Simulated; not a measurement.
# I(V) of Ag(110) / 3.5 Å vacuum / Au(110), part 2 of 2

Aim: the current through Ag(110) / 3.5 Å vacuum / Au(110) against voltage, with the density solved under bias.

unnamed code; plane-wave DFT, PBE, PAW files; density and current solved under bias between two reservoirs (Landauer), atoms on ideal sites; PAW set soft_1 (the session's first sound run).

So far. Step 2 (Current against voltage): The biased cycles converged, and the potential of a lead differs from one period to the next by at most 124 meV, more than the few hundredths of an eV wanted.

### Step 4. The same junction, with changed settings

A repeat with a changed input, to see how far the result depends on it.

h

This step: plane-wave DFT, PBE, PAW files; density and current solved under bias between two reservoirs (Landauer), atoms on ideal sites; changed: output.current_voltage.bias = [0.8, -1.5, 1.6], output.current_voltage.kmesh = [21, 15]; PAW set soft_1.

input.yaml

```yaml
crystal:
  lattice:
    - [2.8893797293, 0.0, 0.0]
    - [0.0, 4.0862, 0.0]
    - [0.0, 0.0, 63.5954220133]
  atoms:
    - { symbol: Ag, position: [0.0, 0.0, 0.1100708161] }
    - { symbol: Ag, position: [0.5, 0.5, 0.1327877007] }
    - { symbol: Ag, position: [0.0, 0.0, 0.1555045853] }
    - { symbol: Ag, position: [0.5, 0.5, 0.17822147] }
    - { symbol: Ag, position: [0.0, 0.0, 0.2009383546] }
    - { symbol: Ag, position: [0.5, 0.5, 0.2236552392] }
    - { symbol: Ag, position: [0.0, 0.0, 0.2463721238] }
    - { symbol: Ag, position: [0.5, 0.5, 0.2690890085] }
    - { symbol: Ag, position: [0.0, 0.0, 0.2918058931] }
    - { symbol: Ag, position: [0.5, 0.5, 0.3145227777] }
    - { symbol: Ag, position: [0.0, 0.0, 0.3372396623] }
    - { symbol: Ag, position: [0.5, 0.5, 0.359956547] }
    - { symbol: Ag, position: [0.0, 0.0, 0.3826734316] }
    - { symbol: Ag, position: [0.5, 0.5, 0.4053903162] }
    - { symbol: Ag, position: [0.0, 0.0, 0.4281072008] }
    - { symbol: Ag, position: [0.5, 0.5, 0.4508240855] }
    - { symbol: Ag, position: [0.0, 0.0, 0.4735409701] }
    - { symbol: Au, position: [0.0, 0.0, 0.5285763781] }
    - { symbol: Au, position: [0.5, 0.5, 0.5511609285] }
    - { symbol: Au, position: [0.0, 0.0, 0.5737454789] }
    - { symbol: Au, position: [0.5, 0.5, 0.5963300292] }
    - { symbol: Au, position: [0.0, 0.0, 0.6189145796] }
    - { symbol: Au, position: [0.5, 0.5, 0.6414991299] }
    - { symbol: Au, position: [0.0, 0.0, 0.6640836803] }
    - { symbol: Au, position: [0.5, 0.5, 0.6866682307] }
    - { symbol: Au, position: [0.0, 0.0, 0.709252781] }
    - { symbol: Au, position: [0.5, 0.5, 0.7318373314] }
    - { symbol: Au, position: [0.0, 0.0, 0.7544218818] }
    - { symbol: Au, position: [0.5, 0.5, 0.7770064321] }
    - { symbol: Au, position: [0.0, 0.0, 0.7995909825] }
    - { symbol: Au, position: [0.5, 0.5, 0.8221755328] }
    - { symbol: Au, position: [0.0, 0.0, 0.8447600832] }
    - { symbol: Au, position: [0.5, 0.5, 0.8673446336] }
    - { symbol: Au, position: [0.0, 0.0, 0.8899291839] }
kpoints:
  mp_grid: { grid: [7, 5, 1] }
hamiltonian:
  xc: pbe
  pseudopotentials: { kind: paw, paw: { folder: soft_1 } }
scf:
  occupations: { method: fermi_dirac, width: 0.1 }
  max_iter: 80
output:
  current_voltage:
    leads: [[7, 9], [24, 26]]
    bias: [0.8, -1.5, 1.6]
    kmesh: [21, 15]
    de: 0.036
    electrode_ends: [16, 17]
  write_potential: true
  write_density: true
  volumetric_format: npy
```

Command:

```
$ dft run input.yaml --threads 4 --pin off --max-ram 15360MiB --backend cpu --events-out ev --progress --plain --runs-dir out
```

Numbers of over 12 decimals in the logs are rounded to 6 here.

Output:

```text
[...]
Crystal: 34 atoms, lattice volume = 750.845 Å³
Basis set: ecut = 420 eV, 14657 PW (Γ)
Bands: 388, of which v1, the nominal top of the filled ones, is band 323 counted from 1 (322 counted from 0)
Symmetry: 4 space group operations
[...]
k-points: 12 of 35
[...]
SCF iter   1: F=—  HF=-352616.966638 eV  |F-HF|=—  |Δ(HF+E_count)|=         —  Δρ=6.02e-2  dr2=1.44e2  ethr=3.10e-3  ⟨swp⟩=5.7  Hψ=16038  notcnv=0  defer=194
[...]
SCF iter  10: F=-352608.428851 eV  HF=-352608.428851 eV  |F-HF|=3.57e-8  |Δ(HF+E_count)|=   7.09e-8  Δρ=1.65e-6  dr2=5.58e-8  ethr=1.55e-11  ⟨swp⟩=13.2  Hψ=25622  notcnv=0
SCF 1 converged in 10 iterations: F = -352608.428851 eV  dr2 = 5.58e-8
[...]
bias +0 V, iteration  1: dr2 1.13e-1 eV, mean Fermi level 13.5629 eV
bias +0 V, iteration  2: dr2 1.21e-2 eV, mean Fermi level 13.5567 eV
bias +0 V, iteration  3: dr2 4.65e-4 eV, mean Fermi level 13.5614 eV
bias +0 V, iteration  4: dr2 9.36e-5 eV, mean Fermi level 13.5622 eV
bias +0 V, iteration  5: dr2 7.13e-6 eV, mean Fermi level 13.5628 eV
bias +0 V, iteration  6: dr2 3.10e-7 eV, mean Fermi level 13.5631 eV
bias +0 V, iteration  7: dr2 2.12e-8 eV, mean Fermi level 13.5632 eV
bias +0.8 V, iteration  1: dr2 1.13e2 eV, mean Fermi level 13.5704 eV
bias +0.8 V, iteration  2: dr2 8.29e0 eV, mean Fermi level 13.5585 eV
bias +0.8 V, iteration  3: dr2 2.78e-1 eV, mean Fermi level 13.5621 eV
bias +0.8 V, iteration  4: dr2 3.29e-3 eV, mean Fermi level 13.5618 eV
bias +0.8 V, iteration  5: dr2 3.53e-4 eV, mean Fermi level 13.5619 eV
bias +0.8 V, iteration  6: dr2 7.66e-5 eV, mean Fermi level 13.5625 eV
bias +0.8 V, iteration  7: dr2 6.53e-6 eV, mean Fermi level 13.5623 eV
bias +0.8 V, iteration  8: dr2 1.08e-6 eV, mean Fermi level 13.5623 eV
bias +0.8 V, iteration  9: dr2 1.33e-7 eV, mean Fermi level 13.5623 eV
bias +0.8 V, iteration 10: dr2 9.25e-9 eV, mean Fermi level 13.5623 eV
bias -1.5 V, iteration  1: dr2 9.47e-1 eV, mean Fermi level 13.5442 eV
bias -1.5 V, iteration  2: dr2 1.52e-1 eV, mean Fermi level 13.5419 eV
bias -1.5 V, iteration  3: dr2 4.67e-3 eV, mean Fermi level 13.5422 eV
bias -1.5 V, iteration  4: dr2 5.63e-3 eV, mean Fermi level 13.5463 eV
bias -1.5 V, iteration  5: dr2 1.31e-4 eV, mean Fermi level 13.5437 eV
bias -1.5 V, iteration  6: dr2 3.05e-5 eV, mean Fermi level 13.5437 eV
bias -1.5 V, iteration  7: dr2 1.13e-6 eV, mean Fermi level 13.5436 eV
bias -1.5 V, iteration  8: dr2 1.72e-7 eV, mean Fermi level 13.5436 eV
bias -1.5 V, iteration  9: dr2 1.80e-8 eV, mean Fermi level 13.5436 eV
bias +1.6 V, iteration  1: dr2 2.16e0 eV, mean Fermi level 13.5538 eV
bias +1.6 V, iteration  2: dr2 2.08e-1 eV, mean Fermi level 13.5497 eV
bias +1.6 V, iteration  3: dr2 1.36e-2 eV, mean Fermi level 13.5498 eV
bias +1.6 V, iteration  4: dr2 8.07e-3 eV, mean Fermi level 13.5549 eV
bias +1.6 V, iteration  5: dr2 2.76e-4 eV, mean Fermi level 13.5520 eV
bias +1.6 V, iteration  6: dr2 2.37e-5 eV, mean Fermi level 13.5518 eV
bias +1.6 V, iteration  7: dr2 2.87e-6 eV, mean Fermi level 13.5517 eV
bias +1.6 V, iteration  8: dr2 3.80e-7 eV, mean Fermi level 13.5517 eV
bias +1.6 V, iteration  9: dr2 2.03e-8 eV, mean Fermi level 13.5517 eV
transmission: 240 of 2376 steps passed
transmission: 479 of 2376 steps passed
[...]
transmission: 2640 of 2640 steps passed
[...]
SCF converged after 10 iterations
Free energy (F): -352608.428851 eV
[...]
Internal energy: -352608.166343 eV  (E = F + TS)
E sigma→0 (E₀):  -352608.297597 eV
Entropy (-TS):   -0.262508 eV (-7.721 meV/atom)
Fermi energy:    13.549678 eV
[...]
--- Band table (eV; the first three rows and the last of 12) ---
  k-point 0: bands = [... 319 lower, 11.9519, 11.9636, 12.1613, 12.5845, 12.9198, 13.4350, 13.8078, 14.3752, ... 61 higher]
  k-point 1: bands = [... 319 lower, 11.8277, 11.8436, 12.1144, 12.5779, 12.6521, 12.9522, 13.2746, 13.2989, ... 61 higher]
  k-point 2: bands = [... 319 lower, 11.5374, 11.6754, 11.6763, 11.6986, 11.7794, 11.7824, 11.7960, 11.8755, ... 61 higher]
  k-point 11: bands = [... 319 lower, 14.4833, 14.7586, 14.9079, 15.0075, 15.1483, 15.4470, 15.5723, 15.6095, ... 61 higher]
--- Current–voltage curve ---
[...]
electrodes : end at 30.12 and 33.62 Å
  density    : 408 bands, filled at a thermal energy of 1.000e-1 eV; current at 300 K
[...]
+0      0.0000e0                   -             0.0000e0        0.0000e0     +0.000            0.00e0           92.2   7
      +0.8     2.8686e-5                   -            2.8683e-5       7.6030e-9     +0.573           1.67e-2          107.4   10
      -1.5    -4.9897e-5                   -           -4.9894e-5       1.9777e-9     -1.105          -2.78e-2          112.0   9
[...]
At 0 V the conductance is 3.7008e-5 S, 3.1345e14 S/m².
```

It took 30 min on 4 threads of Intel Xeon Platinum 8488C (Sapphire Rapids), shared host; peak memory 7 GiB.

Numbers from this step:

```yaml
conductance_at_0_v: 3.13e14 S/m²
conductance_at_0_v_per_cell: 0.4776 G₀
current_at_0p8_v: 2.87e-5 A
current_at_minus_1p5_v: -4.99e-5 A
voltage_drop_at_minus_1p5_v: -1.105 V
current_at_1p6_v: 5.38e-5 A
i_v_at_the_lowest_positive_bias_per_cell: 0.4628 G₀
```

Cell area 11.807 Å². Current through one cell, I against bias:

| bias (V) | current through one cell, I (μA) |
| --- | --- |
| -1.50 | -49.9 |
| 0.00 | 0 |
| 0.80 | 28.7 |
| 1.60 | 53.8 |

Curves for up to five of the biases; the window between the two Fermi levels is ±V/2. Table of transmission per spin, zone mean by energy, zero at the mean Fermi level; read off at these points:

| energy (eV) | 0 V | 0.8 V | -1.5 V | 1.6 V |
| --- | --- | --- | --- | --- |
| -1.00 | - | - | 0.297 | 0.336 |
| -0.90 | - | - | 0.326 | 0.339 |
| -0.80 | - | - | 0.339 | 0.352 |
| -0.70 | - | - | 0.357 | 0.364 |
| -0.60 | - | 0.393 | 0.370 | 0.379 |
| -0.50 | - | 0.415 | 0.381 | 0.388 |
| -0.40 | - | 0.419 | 0.386 | 0.387 |
| -0.30 | - | 0.427 | 0.402 | 0.411 |
| -0.20 | 0.459 | 0.440 | 0.413 | 0.412 |
| -0.18 | 0.461 | 0.433 | 0.421 | 0.421 |
| -0.10 | 0.447 | 0.449 | 0.432 | 0.434 |
| 0.00 | 0.484 | 0.469 | 0.440 | 0.435 |
| 0.10 | 0.490 | 0.473 | 0.452 | 0.445 |
| 0.20 | 0.491 | 0.482 | 0.456 | 0.457 |
| 0.25 | 0.509 | 0.501 | 0.436 | 0.466 |
| 0.30 | - | 0.501 | 0.452 | 0.473 |
| 0.40 | - | 0.509 | 0.463 | 0.480 |
| 0.50 | - | 0.516 | 0.471 | 0.476 |
| 0.60 | - | 0.531 | 0.483 | 0.487 |
| 0.70 | - | - | 0.490 | 0.493 |
| 0.80 | - | - | 0.502 | 0.494 |
| 0.90 | - | - | 0.479 | 0.506 |
| 1.00 | - | - | 0.515 | 0.515 |

Open channels of the leads at 0 V, zone mean against energy, zero at the Fermi level:

| energy (eV) | channels left | channels right |
| --- | --- | --- |
| -0.288 | 1.35 | 1.34 |
| -0.252 | 1.34 | 1.34 |
| -0.216 | 1.32 | 1.36 |
| -0.180 | 1.34 | 1.36 |
| -0.144 | 1.34 | 1.36 |
| -0.108 | 1.34 | 1.36 |
| -0.072 | 1.41 | 1.38 |
| -0.036 | 1.42 | 1.39 |
| 0.000 | 1.41 | 1.46 |
| 0.036 | 1.43 | 1.45 |
| 0.072 | 1.43 | 1.46 |
| 0.108 | 1.46 | 1.43 |
| 0.144 | 1.44 | 1.45 |
| 0.180 | 1.43 | 1.44 |
| 0.216 | 1.39 | 1.43 |
| 0.252 | 1.41 | 1.43 |
| 0.288 | 1.39 | 1.44 |

The Hartree potential energy less that at 0 V, planar mean by z:

| z (Å) | 0.8 V (eV) | -1.5 V (eV) | 1.6 V (eV) |
| --- | --- | --- | --- |
| 0 | -0.00758 | -0.0220 | -0.0187 |
| 2 | 0.131 | -0.277 | 0.258 |
| 4 | 0.268 | -0.531 | 0.533 |
| 6 | 0.375 | -0.726 | 0.747 |
| 8 | 0.384 | -0.734 | 0.765 |
| 10 | 0.376 | -0.726 | 0.748 |
| 12 | 0.359 | -0.697 | 0.718 |
| 14 | 0.332 | -0.666 | 0.670 |
| 16 | 0.315 | -0.624 | 0.637 |
| 18 | 0.298 | -0.600 | 0.604 |
| 20 | 0.306 | -0.604 | 0.614 |
| 22 | 0.292 | -0.556 | 0.598 |
| 24 | 0.284 | -0.559 | 0.578 |
| 26 | 0.280 | -0.495 | 0.581 |
| 28 | 0.271 | -0.442 | 0.566 |
| 30 | 0.270 | -0.323 | 0.569 |
| 32 | -0.0503 | 0.256 | -0.0119 |
| 34 | -0.231 | 0.504 | -0.432 |
| 36 | -0.252 | 0.514 | -0.496 |
| 38 | -0.266 | 0.537 | -0.540 |
| 40 | -0.277 | 0.532 | -0.576 |
| 42 | -0.285 | 0.558 | -0.595 |
| 44 | -0.301 | 0.564 | -0.625 |
| 46 | -0.309 | 0.573 | -0.644 |
| 48 | -0.332 | 0.601 | -0.690 |
| 50 | -0.354 | 0.630 | -0.731 |
| 52 | -0.373 | 0.668 | -0.765 |
| 54 | -0.383 | 0.693 | -0.782 |
| 56 | -0.389 | 0.704 | -0.791 |
| 58 | -0.372 | 0.664 | -0.756 |
| 60 | -0.255 | 0.436 | -0.515 |
| 62 | -0.118 | 0.182 | -0.239 |

With the changed settings the conductance at 0 V moves by -0.44 % from the earlier run's 3.1e14 S/m².

### Step 5. Summary of results

* conductance at 0 V: 3.1e14 S/m²
* current density at -1.6 V: -4.46e14 A/m²
* current density at -0.8 V: -2.41e14 A/m²
* current density at 0.8 V: 2.42e14 A/m²
* current density at 1.6 V: 4.56e14 A/m²
* voltage drop at 1.6 V: 1.18 V

**Reading.** The junction passes 4.6e14 A/m² at 1.6 V and has a conductance of 3.1e14 S/m² at 0 V. With 0.48 G0 per surface cell the junction passes 34 % of the leads' 1.4 channels, far from deep tunnelling. 73.9 % of the bias falls between the cuts in the two leads at 1.6 V, the rest at the reservoirs. From 0.8 to 1.6 V in size, I/V changes by a factor of 0.94 on the positive branch (near linear) and 0.92 on the negative one (near linear). At ±1.6 V the two directions differ by 2.3 % (2.7 % on the half mesh), too little to show a rectification. The leads' potential fails to repeat by up to 124 meV, more than the few hundredths of an eV wanted. On every other k-point the current differs by up to 3.1 % (at -1.6 V), a sign, though no proof, that the mesh serves. Spin-orbit coupling is left out, which matters for Au.

[Logs are printed without paths, hosts, clocks, repeated set-up lines and the standing remarks that a program may print on its own settings, such as how far it seeks lower states.]

[Hosts, paths, dates, database ids (printed as entryN), source tags and the programs' standing remarks are cut or masked in the printed files.]
